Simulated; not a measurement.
# I(V) of Cu(111) / 2 layers graphene / Ni(111), part 2 of 2

Wanted: I(V), the biased transmission and the potential profile of Cu(111) / 2 layers graphene / Ni(111).

unnamed code; plane-wave DFT, PBE+D3(BJ), PAW files, collinear spin; relaxation of a short slab with its lowest layers held (the session's first sound run).

So far. Step 2 (Relaxation of a short slab): The largest force component on a free atom ends at 0.017 eV/Å, under the tolerance of 0.03, after 8 steps.

**3. Under bias**

Bulk layers are now laid under and over the relaxed middle, so that the leads repeat exactly. The density is solved on a 9×9 mesh with one point along the slab's normal, since vacuum closes the cell; the transmission takes a finer 24×24 mesh, because tunnelling weighs small parts of the zone. The current is taken at 300 K, and the energy step of 0.036 eV resolves that Fermi function; the density is filled with the wider smearing of 0.1 eV, which the coarser mesh needs. The outer part of each lead acts as a reservoir. Both signs of the bias are run because the two electrodes differ.

This step: plane-wave DFT, PBE, PAW files, collinear spin; density and current solved under bias between two reservoirs (Landauer), middle relaxed in a short slab, bulk layers laid on.

System of this step: Cu(111) / 2 layers graphene / Ni(111). The cell holds 31 atoms: 14 Cu, 4 C and 13 Ni. Its edges and angles: a = 2.556 Å, b = 2.556 Å, c = 72.539 Å, α = 90.0°, β = 90.0°, γ = 120.0°. It derives from C and Cu and Ni. Regions: left lead, 14 atoms (14 Cu); barrier, 4 atoms (4 C); right lead, 13 atoms (13 Ni). Vacuum lies along c.

Input file input.yaml:

```yaml
crystal:
  lattice:
    - [2.5561627297, 0.0, 0.0]
    - [-1.2780813649, 2.2137018601, 0.0]
    - [0.0, 0.0, 72.5394468847]
  atoms:
    - { symbol: Cu, position: [0.6666666667, 0.3333333333, 0.0964992194] }
    - { symbol: Cu, position: [0.0, 0.0, 0.1252711252] }
    - { symbol: Cu, position: [0.3333333333, 0.6666666667, 0.1540430309] }
    - { symbol: Cu, position: [0.6666666667, 0.3333333333, 0.1828149367] }
    - { symbol: Cu, position: [0.0, 0.0, 0.2115868424] }
    - { symbol: Cu, position: [0.3333333333, 0.6666666667, 0.2403587482] }
    - { symbol: Cu, position: [0.6666666667, 0.3333333333, 0.2691306539] }
    - { symbol: Cu, position: [0.0, 0.0, 0.2979025597] }
    - { symbol: Cu, position: [0.3333333333, 0.6666666667, 0.3266744654] }
    - { symbol: Cu, position: [0.6666666667, 0.3333333333, 0.3554463712] }
    - { symbol: Cu, position: [0.0, 0.0, 0.3842182769] }
    - { symbol: Cu, position: [0.3333333333, 0.6666666667, 0.4129901827] }
    - { symbol: Cu, position: [0.6666666667, 0.3333333333, 0.4411328546] }
    - { symbol: Cu, position: [0.0, 0.0, 0.4691438937] }
    - { symbol: C, position: [0.0, 0.0, 0.5095303195] }
    - { symbol: C, position: [0.3333333333, 0.6666666667, 0.5095667542] }
    - { symbol: C, position: [0.0, 0.0, 0.5548487666] }
    - { symbol: C, position: [0.6666666667, 0.3333333333, 0.5549190233] }
    - { symbol: Ni, position: [0.0, 0.0, 0.5831865523], spin: 1.0 }
    - { symbol: Ni, position: [0.3333333333, 0.6666666667, 0.6103044539], spin: 1.0 }
    - { symbol: Ni, position: [0.6666666667, 0.3333333333, 0.6369586654], spin: 1.0 }
    - { symbol: Ni, position: [0.0, 0.0, 0.6636128769], spin: 1.0 }
    - { symbol: Ni, position: [0.3333333333, 0.6666666667, 0.6902670884], spin: 1.0 }
    - { symbol: Ni, position: [0.6666666667, 0.3333333333, 0.7169213], spin: 1.0 }
    - { symbol: Ni, position: [0.0, 0.0, 0.7435755115], spin: 1.0 }
    - { symbol: Ni, position: [0.3333333333, 0.6666666667, 0.770229723], spin: 1.0 }
    - { symbol: Ni, position: [0.6666666667, 0.3333333333, 0.7968839345], spin: 1.0 }
    - { symbol: Ni, position: [0.0, 0.0, 0.823538146], spin: 1.0 }
    - { symbol: Ni, position: [0.3333333333, 0.6666666667, 0.8501923576], spin: 1.0 }
    - { symbol: Ni, position: [0.6666666667, 0.3333333333, 0.8768465691], spin: 1.0 }
    - { symbol: Ni, position: [0.0, 0.0, 0.9035007806], spin: 1.0 }
magnetization:
  spin_polarized: true
kpoints:
  mp_grid: { grid: [9, 9, 1] }
hamiltonian:
  xc: pbe
scf:
  occupations: { method: fermi_dirac, width: 0.1 }
  max_iter: 80
output:
  current_voltage:
    leads: [[4, 5], [25, 26]]
    bias: [0.5, -0.5, 1.0, -1.0]
    kmesh: [24, 24]
    de: 0.036
    electrode_ends: [13, 18]
  write_potential: true
  write_density: true
  volumetric_format: npy
  elf: true
```

The run is started by

```console
$ dft run input.yaml --threads 4 --pin off --max-ram 15360MiB --backend cpu --events-out ev --progress --plain --runs-dir out
```

Numbers of over 12 decimals in the logs are rounded to 6 here.

Output:

```text
[...]
Crystal: 31 atoms, lattice volume = 410.470 Å³
Basis set: ecut = 420 eV, 8193 PW (Γ)
Bands: 318, of which v1, the nominal top of the filled ones, is band 258 counted from 1 (257 counted from 0)
Symmetry: 6 space group operations
[...]
k-points: 12 of 81 (time reversal used)
[...]
Starting moments: Σ|m| = 13 μB on 13 of 31 sites
[...]
SCF iter   1: F=—  HF=-169667.300639 eV  |F-HF|=—  |Δ(HF+E_count)|=         —  Δρ=1.87e-1 (↑1.63e-1 ↓1.87e-1)  dr2=1.89e4  dr2_m=1.66e1  M=2.183 μB ∫|m|=2.604 μB  β_m=0.30  ethr=3.10e-3  ⟨swp⟩=6.2  Hψ=28970  notcnv=0  defer=485
[...]
SCF iter  21: F=-169670.078316 eV  HF=-169670.078316 eV  |F-HF|=3.60e-8  |Δ(HF+E_count)|=   5.97e-9  Δρ=7.76e-7 (↑6.64e-7 ↓7.76e-7)  dr2=3.67e-8  dr2_m=1.08e-9  M=7.723 μB ∫|m|=8.893 μB  ethr=1.12e-11  ⟨swp⟩=12.0  Hψ=39365  notcnv=0
SCF 1 converged in 21 iterations: F = -169670.078316 eV  dr2 = 3.67e-8
[...]
bias +0 V, iteration  1: dr2 1.85e-1 eV, mean Fermi level 12.9158 eV
bias +0 V, iteration  2: dr2 1.01e-1 eV, mean Fermi level 12.9158 eV
bias +0 V, iteration  3: dr2 3.32e-2 eV, mean Fermi level 12.9169 eV
bias +0 V, iteration  4: dr2 1.82e-2 eV, mean Fermi level 12.9166 eV
bias +0 V, iteration  5: dr2 2.84e-2 eV, mean Fermi level 12.9175 eV
bias +0 V, iteration  6: dr2 1.73e-2 eV, mean Fermi level 12.9175 eV
bias +0 V, iteration  7: dr2 6.48e-3 eV, mean Fermi level 12.9177 eV
bias +0 V, iteration  8: dr2 2.05e-3 eV, mean Fermi level 12.9183 eV
bias +0 V, iteration  9: dr2 3.87e-4 eV, mean Fermi level 12.9186 eV
bias +0 V, iteration 10: dr2 3.89e-4 eV, mean Fermi level 12.9184 eV
bias +0 V, iteration 11: dr2 2.68e-4 eV, mean Fermi level 12.9185 eV
bias +0 V, iteration 12: dr2 1.27e-4 eV, mean Fermi level 12.9182 eV
bias +0 V, iteration 13: dr2 1.89e-5 eV, mean Fermi level 12.9184 eV
bias +0 V, iteration 14: dr2 1.55e-5 eV, mean Fermi level 12.9184 eV
bias +0 V, iteration 15: dr2 1.26e-5 eV, mean Fermi level 12.9184 eV
bias +0 V, iteration 16: dr2 1.05e-5 eV, mean Fermi level 12.9185 eV
bias +0 V, iteration 17: dr2 2.75e-6 eV, mean Fermi level 12.9184 eV
bias +0 V, iteration 18: dr2 6.74e-7 eV, mean Fermi level 12.9184 eV
bias +0 V, iteration 19: dr2 2.29e-7 eV, mean Fermi level 12.9184 eV
bias +0 V, iteration 20: dr2 1.20e-7 eV, mean Fermi level 12.9184 eV
bias +0 V, iteration 21: dr2 1.06e-7 eV, mean Fermi level 12.9184 eV
bias +0 V, iteration 22: dr2 1.95e-7 eV, mean Fermi level 12.9185 eV
bias +0 V, iteration 23: dr2 6.89e-8 eV, mean Fermi level 12.9184 eV
bias +0.5 V, iteration  1: dr2 3.45e2 eV, mean Fermi level 13.0968 eV
bias +0.5 V, iteration  2: dr2 8.28e1 eV, mean Fermi level 12.9980 eV
bias +0.5 V, iteration  3: dr2 2.15e0 eV, mean Fermi level 12.9378 eV
bias +0.5 V, iteration  4: dr2 6.93e-1 eV, mean Fermi level 12.8822 eV
bias +0.5 V, iteration  5: dr2 8.77e-1 eV, mean Fermi level 12.8970 eV
bias +0.5 V, iteration  6: dr2 8.03e-2 eV, mean Fermi level 12.9036 eV
bias +0.5 V, iteration  7: dr2 4.77e-2 eV, mean Fermi level 12.9123 eV
bias +0.5 V, iteration  8: dr2 1.89e-2 eV, mean Fermi level 12.9100 eV
bias +0.5 V, iteration  9: dr2 1.14e-3 eV, mean Fermi level 12.9107 eV
bias +0.5 V, iteration 10: dr2 3.13e-3 eV, mean Fermi level 12.9089 eV
bias +0.5 V, iteration 11: dr2 3.27e-3 eV, mean Fermi level 12.9103 eV
bias +0.5 V, iteration 12: dr2 1.52e-3 eV, mean Fermi level 12.9092 eV
bias +0.5 V, iteration 13: dr2 1.62e-4 eV, mean Fermi level 12.9097 eV
bias +0.5 V, iteration 14: dr2 6.84e-5 eV, mean Fermi level 12.9095 eV
bias +0.5 V, iteration 15: dr2 1.73e-5 eV, mean Fermi level 12.9096 eV
bias +0.5 V, iteration 16: dr2 1.37e-5 eV, mean Fermi level 12.9097 eV
bias +0.5 V, iteration 17: dr2 7.72e-6 eV, mean Fermi level 12.9097 eV
[...]
bias -1 V, iteration  7: dr2 1.89e-3 eV, mean Fermi level 12.9271 eV
bias -1 V, iteration  8: dr2 8.39e-5 eV, mean Fermi level 12.9271 eV
bias -1 V, iteration  9: dr2 2.74e-4 eV, mean Fermi level 12.9270 eV
bias -1 V, iteration 10: dr2 2.25e-4 eV, mean Fermi level 12.9272 eV
bias -1 V, iteration 11: dr2 4.44e-5 eV, mean Fermi level 12.9271 eV
bias -1 V, iteration 12: dr2 3.29e-6 eV, mean Fermi level 12.9271 eV
bias -1 V, iteration 13: dr2 9.58e-6 eV, mean Fermi level 12.9271 eV
bias -1 V, iteration 14: dr2 1.29e-5 eV, mean Fermi level 12.9271 eV
bias -1 V, iteration 15: dr2 2.29e-6 eV, mean Fermi level 12.9271 eV
bias -1 V, iteration 16: dr2 1.08e-6 eV, mean Fermi level 12.9271 eV
bias -1 V, iteration 17: dr2 4.13e-7 eV, mean Fermi level 12.9271 eV
bias -1 V, iteration 18: dr2 6.24e-8 eV, mean Fermi level 12.9271 eV
transmission: 513 of 5124 steps passed
transmission: 1026 of 5124 steps passed
[...]
transmission: 5368 of 5368 steps passed
[...]
SCF converged after 21 iterations
Magnetization: 7.7230 μB (261.8615 up, 254.1385 down)
Absolute magnetization: 8.9030 μB (∫|ρ↑−ρ↓|, with the PAW one-centre terms)
[...]
Per-site moments (μB) at R_I (Å): [(-3.6456800932446727e-7, 1.054417), (-8.719461163273007e-7, 1.054417), (-9.452277054427932e-7, 1.054417), (-4.800979132508653e-7, 1.054417), (-5.131416600082e-7, 1.054417), (-2.439638747245684e-6, 1.054417), (-4.951890844029937e-8, 1.054417), (2.1574234479236354e-7, 1.054417), (2.3983133063067087e-6, 1.054417), (-4.779836407136837e-6, 1.054417), (-8.139336489541505e-6, 1.054417), (- [...]
Free energy (F): -169670.078316 eV
[...]
Internal energy: -169669.230845 eV  (E = F + TS)
E sigma→0 (E₀):  -169669.654581 eV
Entropy (-TS):   -0.847472 eV (-27.338 meV/atom)
Fermi energy:    12.912634 eV
[...]
--- Band table (eV; the first three rows and the last of 24) ---
  k-point 0 ↑: bands = [... 254 lower, 11.6365, 11.6365, 11.6863, 11.6863, 11.6970, 11.6970, 11.7297, 11.7297, ... 56 higher]
  k-point 1 ↑: bands = [... 254 lower, 11.6735, 11.7043, 11.7207, 11.7386, 11.7607, 11.8006, 11.8015, 11.8051, ... 56 higher]
  k-point 2 ↑: bands = [... 254 lower, 11.7455, 11.8104, 11.8640, 11.9003, 11.9636, 11.9979, 12.0631, 12.0963, ... 56 higher]
  k-point 11 ↓: bands = [... 254 lower, 16.1126, 16.1224, 16.1515, 16.1652, 16.1909, 16.2485, 16.2711, 16.3205, ... 56 higher]
--- Current–voltage curve ---
  leads      : [4, 5] from 7.00 to 29.96 and [25, 26] from 44.27 to 65.54 Å, reservoirs outside 21.61 and 52.01
  electrodes : end at 34.03 and 42.30 Å
  density    : 338 bands, filled at a thermal energy of 1.000e-1 eV; current at 300 K
  bias (V)   current (A)   every other point   every other energy   edges, levels   drop (V)   electrons moved   misfit (meV)   iterations
        +0      0.0000e0            0.0000e0             0.0000e0        0.0000e0     +0.000            0.00e0           58.5   23
      +0.5     3.7390e-7           3.7380e-7            3.7357e-7       1.9899e-9     +0.495           5.47e-3           58.5   23
      -0.5    -4.1244e-7          -3.8021e-7           -4.1158e-7       3.4476e-9     -0.489          -5.20e-3           59.3   14
        +1     6.5941e-7           6.9409e-7            6.5930e-7       1.0715e-9     +0.991           9.92e-3           58.6   20
        -1    -9.5788e-7          -9.2617e-7           -9.5968e-7       3.2465e-8     -0.973          -9.92e-3           62.0   18
  At 0 V the conductance is 7.8578e-7 S, 1.3886e13 S/m².
```

Wall time 64 min (4 threads of Arm Neoverse V2, shared host); peak memory 5.7 GiB.

In the SCF lines HF is the Harris–Foulkes energy and dr2 the Hartree energy of the density residual, in eV; the loop may stop once dr2 is under the threshold and the program's other checks hold. Hψ counts applications of the Hamiltonian.

This step gave:

- free energy: -169670.0783 eV
- energy at zero smearing: -169669.6546 eV
- Fermi energy: 12.91 eV
- magnetization: 7.723 μB
- absolute magnetization: 8.903 μB
- conductance at 0 V: 1.39e13 S/m²
- conductance at 0 V per cell: 0.01014 G₀
- current at 0.5 V: 3.74e-7 A
- voltage drop at 0.5 V: 0.4953 V
- current at -0.5 V: -4.12e-7 A
- voltage drop at -0.5 V: -0.4894 V
- current at 1 V: 6.59e-7 A
- voltage drop at 1 V: 0.9909 V
- current at -1 V: -9.58e-7 A
- voltage drop at -1 V: -0.9735 V
- cell area: 5.659 Å²

Cell area 5.659 Å². The current through one cell by bias:

| bias (V) | I (μA) | current ampere up (μA) | current_ampere down (μA) |
| --- | --- | --- | --- |
| -1.000 | -0.958 | -0.491 | -0.467 |
| -0.500 | -0.412 | -0.202 | -0.210 |
| 0.000 | 0 | 0 | 0 |
| 0.500 | 0.374 | 0.158 | 0.216 |
| 1.000 | 0.659 | 0.326 | 0.333 |

Curves for up to five of the biases; the window between the two Fermi levels is ±V/2. Table of transmission per spin, zone mean, spin up by energy, zero at the mean Fermi level; read off at these points:

| energy (eV) | 0 V | 0.5 V | -0.5 V | 1 V | -1 V |
| --- | --- | --- | --- | --- | --- |
| -0.792 | - | - | - | 0.00705 | 0.00625 |
| -0.684 | - | - | - | 0.00700 | 0.00680 |
| -0.576 | - | - | - | 0.00713 | 0.00773 |
| -0.468 | - | 0.00687 | 0.00997 | 0.00716 | 0.00758 |
| -0.324 | - | 0.00743 | 0.0130 | 0.00724 | 0.00941 |
| -0.216 | 0.00671 | 0.00742 | 0.0219 | 0.00729 | 0.0107 |
| -0.180 | 0.00891 | 0.00739 | 0.0236 | 0.00730 | 0.0112 |
| -0.108 | 0.00757 | 0.00735 | 0.00694 | 0.00780 | 0.0152 |
| 0.000 | 0.00751 | 0.00845 | 0.00664 | 0.00833 | 0.0211 |
| 0.108 | 0.00757 | 0.00826 | 0.00820 | 0.00867 | 0.0217 |
| 0.216 | 0.00949 | 0.0102 | 0.00782 | 0.00927 | 0.00674 |
| 0.324 | - | 0.00953 | 0.00799 | 0.00947 | 0.0114 |
| 0.468 | - | 0.0106 | 0.0115 | 0.0103 | 0.00853 |
| 0.576 | - | - | - | 0.0121 | 0.00878 |
| 0.684 | - | - | - | 0.0141 | 0.00915 |
| 0.792 | - | - | - | 0.0190 | 0.0150 |

Curves for up to five of the biases; the window between the two Fermi levels is ±V/2. Table of transmission per spin, zone mean, spin down by energy, zero at the mean Fermi level; read off at these points:

| energy (eV) | 0 V | 0.5 V | -0.5 V | 1 V | -1 V |
| --- | --- | --- | --- | --- | --- |
| -0.792 | - | - | - | 0.00610 | 0.00583 |
| -0.720 | - | - | - | 0.00621 | 0.00563 |
| -0.648 | - | - | - | 0.00731 | 0.00515 |
| -0.540 | - | 0.00700 | 0.00573 | 0.0111 | 0.00414 |
| -0.468 | - | 0.00718 | 0.00623 | 0.00818 | 0.00473 |
| -0.396 | - | 0.00833 | 0.00550 | 0.00867 | 0.00586 |
| -0.324 | - | 0.00876 | 0.00528 | 0.00830 | 0.00651 |
| -0.252 | 0.00831 | 0.0104 | 0.00607 | 0.00818 | 0.00708 |
| -0.144 | 0.00936 | 0.0113 | 0.00814 | 0.00943 | 0.00671 |
| -0.072 | 0.00978 | 0.0123 | 0.00789 | 0.00810 | 0.00665 |
| 0.000 | 0.0127 | 0.0122 | 0.00902 | 0.00765 | 0.00768 |
| 0.072 | 0.0169 | 0.0107 | 0.00973 | 0.00774 | 0.00897 |
| 0.144 | 0.0189 | 0.00946 | 0.0122 | 0.00870 | 0.00925 |
| 0.252 | 0.0325 | 0.00780 | 0.0286 | 0.00864 | 0.0115 |
| 0.324 | - | 0.00795 | 0.0294 | 0.00877 | 0.0170 |
| 0.396 | - | 0.00941 | 0.0342 | 0.00920 | 0.0184 |
| 0.468 | - | 0.00932 | 0.0494 | 0.0101 | 0.0510 |
| 0.540 | - | 0.00974 | 0.0435 | 0.0103 | 0.0550 |
| 0.648 | - | - | - | 0.0117 | 0.0663 |
| 0.720 | - | - | - | 0.0126 | 0.0759 |
| 0.792 | - | - | - | 0.0149 | 0.0728 |

Open channels of the leads at 0 V, zone mean against energy, zero at the Fermi level:

| energy (eV) | channels left up | channels_left down | channels right up | channels_right down |
| --- | --- | --- | --- | --- |
| -0.288 | 0.797 | 0.797 | 0.580 | 1.54 |
| -0.252 | 0.797 | 0.797 | 0.601 | 1.55 |
| -0.216 | 0.797 | 0.797 | 0.601 | 1.66 |
| -0.180 | 0.786 | 0.786 | 0.663 | 1.58 |
| -0.144 | 0.786 | 0.786 | 0.663 | 1.66 |
| -0.108 | 0.786 | 0.786 | 0.653 | 1.76 |
| -0.072 | 0.786 | 0.786 | 0.653 | 1.79 |
| -0.036 | 0.786 | 0.786 | 0.653 | 1.89 |
| 0.000 | 0.786 | 0.786 | 0.674 | 1.92 |
| 0.036 | 0.786 | 0.786 | 0.674 | 2.05 |
| 0.072 | 0.807 | 0.807 | 0.674 | 2.18 |
| 0.108 | 0.807 | 0.807 | 0.674 | 2.26 |
| 0.144 | 0.807 | 0.807 | 0.694 | 2.12 |
| 0.180 | 0.807 | 0.807 | 0.694 | 2.02 |
| 0.216 | 0.786 | 0.786 | 0.736 | 1.73 |
| 0.252 | 0.807 | 0.807 | 0.736 | 1.60 |
| 0.288 | 0.807 | 0.807 | 0.736 | 1.43 |

Table of Hartree potential energy less that at 0 V, planar mean by z:

| z (Å) | 0.5 V (eV) | -0.5 V (eV) | 1 V (eV) | -1 V (eV) |
| --- | --- | --- | --- | --- |
| 0.0 | -0.0083 | 0.0044 | -0.0188 | 0.0077 |
| 2.5 | 0.107 | -0.112 | 0.214 | -0.227 |
| 5.0 | 0.217 | -0.219 | 0.435 | -0.443 |
| 7.5 | 0.241 | -0.243 | 0.484 | -0.489 |
| 10.0 | 0.241 | -0.243 | 0.484 | -0.489 |
| 12.5 | 0.240 | -0.245 | 0.484 | -0.491 |
| 15.0 | 0.240 | -0.242 | 0.483 | -0.487 |
| 17.5 | 0.239 | -0.238 | 0.481 | -0.478 |
| 20.0 | 0.237 | -0.233 | 0.477 | -0.466 |
| 22.5 | 0.238 | -0.234 | 0.478 | -0.466 |
| 25.0 | 0.238 | -0.235 | 0.479 | -0.468 |
| 27.5 | 0.237 | -0.232 | 0.478 | -0.460 |
| 30.0 | 0.240 | -0.233 | 0.485 | -0.462 |
| 32.5 | 0.235 | -0.226 | 0.473 | -0.440 |
| 35.0 | 0.219 | -0.210 | 0.437 | -0.403 |
| 37.5 | 0.0452 | -0.0322 | 0.0391 | -0.0445 |
| 40.0 | -0.230 | 0.229 | -0.459 | 0.454 |
| 42.5 | -0.260 | 0.258 | -0.518 | 0.511 |
| 45.0 | -0.258 | 0.256 | -0.514 | 0.507 |
| 47.5 | -0.258 | 0.255 | -0.513 | 0.506 |
| 50.0 | -0.258 | 0.255 | -0.514 | 0.508 |
| 52.5 | -0.257 | 0.255 | -0.511 | 0.506 |
| 55.0 | -0.257 | 0.255 | -0.511 | 0.506 |
| 57.5 | -0.258 | 0.256 | -0.514 | 0.508 |
| 60.0 | -0.259 | 0.256 | -0.515 | 0.509 |
| 62.5 | -0.258 | 0.256 | -0.515 | 0.508 |
| 65.0 | -0.257 | 0.256 | -0.513 | 0.508 |
| 67.5 | -0.237 | 0.234 | -0.473 | 0.466 |
| 70.0 | -0.125 | 0.123 | -0.254 | 0.246 |

Spin density in the ca plane at fractional y = 1.000, with atoms of Cu and C and Ni within 0.2 Å of it.

Ten even steps from '0' (0.0 e/Å³) to '9' (1.6 e/Å³), each cell a mean:
```
00000000000000000000000000000000000000003620
00000000000000000000000000000000000000000100
00000000000000000000000000000000000000000000
00000000000000000000000000000000000000000000
00000000000000000000000000000000000000000000
00000000000000000000000000000000000000000000
00000000000000000000000000000000000000002310
00000000000000000000000000000000000000005930
```
Columns run along c (16.0 Å, from fractional 0.38 to 0.60 of the cell), rows up along a (2.6 Å). Atoms in or near the plane, at fractional coordinates: Cu at (0.38, 0.00), Cu at (0.47, 0.00), C at (0.51, 0.00), C at (0.55, 0.00), Ni at (0.58, 0.00).

ELF in the ca plane at fractional y = 1.000, with atoms of Cu and C and Ni within 0.2 Å of it. It is the smooth field of the valence electrons, not physical close to the nuclei.

Ten even steps from '0' (0.02) to '9' (0.86), each cell a mean:
```
47521222222222222475210376357510376347324641
23212211122111221232110268887400268886213322
11112111122111122111110157886300157875211112
22222112112111112222210135664200146653112222
11122111112111122212210146775200147764111222
12212211122111121122110268997400268986212222
36422222222222222364210377567510377567324531
59721332222223322596210374037510375027325741
```
Columns run along c (16.0 Å, from fractional 0.38 to 0.60 of the cell), rows up along a (2.6 Å). Atoms in or near the plane, at fractional coordinates: Cu at (0.38, 0.00), Cu at (0.47, 0.00), C at (0.51, 0.00), C at (0.55, 0.00), Ni at (0.58, 0.00).

Electrostatic potential energy in the ca plane at fractional y = 1.000, with atoms of Cu and C and Ni within 0.2 Å of it. With pseudopotentials it is smooth inside the atoms' cores, unlike the true potential.

Ten even steps from '0' (-50 eV) to '9' (16 eV), each cell a mean:
```
21159999999999996211599983027999983017840016
53479998999988998534799997568999997568974258
87899977899877899878999998889999998889998789
99999865799866899999999998889999998889999999
98999976799866899989999998889999998889998899
65689988899988998656899998779999998778985468
31269999999999997312699985138999985137851027
11148999999999996111489982006999982006840005
```
Columns run along c (16.0 Å, from fractional 0.38 to 0.60 of the cell; values clipped at the 3rd and 97th percentile), rows up along a (2.6 Å). Atoms in or near the plane, at fractional coordinates: Cu at (0.38, 0.00), Cu at (0.47, 0.00), C at (0.51, 0.00), C at (0.55, 0.00), Ni at (0.58, 0.00).

The biased cycles converged, and the potential of a lead differs from one period to the next by at most 62 meV, more than the few hundredths of an eV wanted.

By hand: at 1 V the transmission averages 0.00847 per spin between −V/2 and V/2, so I ≈ G0 T V = 7.748×10⁻⁵ S × 0.00847 × 1 V = 6.6e-7 A, against 6.6e-7 A from the program's sum.

**4. Slope of the curve**

This step: plane-wave DFT, PBE, PAW files, collinear spin; density and current solved under bias between two reservoirs (Landauer), differences of the sweep.

The dI/dV by differences by bias:

| bias (V) | dI/dV by differences (G0 a cell) |
| --- | --- |
| -0.750 | 0.0141 |
| -0.250 | 0.0106 |
| 0.250 | 0.00965 |
| 0.750 | 0.00737 |

Rectification, by row:

| \|V\| (V) | I(+V) / \|I(-V)\| |
| --- | --- |
| 0.5 | 0.9065 |
| 1 | 0.6884 |

**5. What came out**

```yaml
conductance_at_0_v: 1.4e13 S/m²
current_density_at_minus_1_v: -1.69e13 A/m²
current_density_at_minus_0p5_v: -7.29e12 A/m²
current_density_at_0p5_v: 6.61e12 A/m²
current_density_at_1_v: 1.17e13 A/m²
voltage_drop_at_1_v: 0.991 V
```

**Reading.** The junction passes 1.2e13 A/m² at 1 V and has a conductance of 1.4e13 S/m² at 0 V. With 0.010 G0 per surface cell the junction is in the tunnelling regime. 99.1 % of the bias falls between the cuts in the two leads at 1 V, the rest at the reservoirs. From 0.5 to 1 V in size, I/V changes by a factor of 0.88 on the positive branch (near linear) and 1.2 on the negative one (superlinear). At ±1 V the current is 1.5 times larger when the upper lead has the higher Fermi level, and the half mesh gives the same sense (1.3). The leads' potential fails to repeat by up to 62 meV, more than the few hundredths of an eV wanted. On every other k-point the current differs by up to 7.8 % (at -0.5 V), a sign, though no proof, that the mesh serves. Near the Fermi level graphene has states only about the K points; elsewhere in the zone it is a barrier, so the current depends on which wavevectors the leads offer. One magnetic start was tried, and the two spins conduct in parallel without mixing. The graphene is strained by 3.9 % in plane. Ni(111) is stretched by 2.6 % in plane to fit Cu(111), at its own atomic volume.

[Logs are printed without paths, hosts, clocks, repeated set-up lines and the standing remarks that a program may print on its own settings, such as how far it seeks lower states.]

[Hosts, paths, dates, database ids (printed as entryN), source tags and the programs' standing remarks are cut or masked in the printed files.]
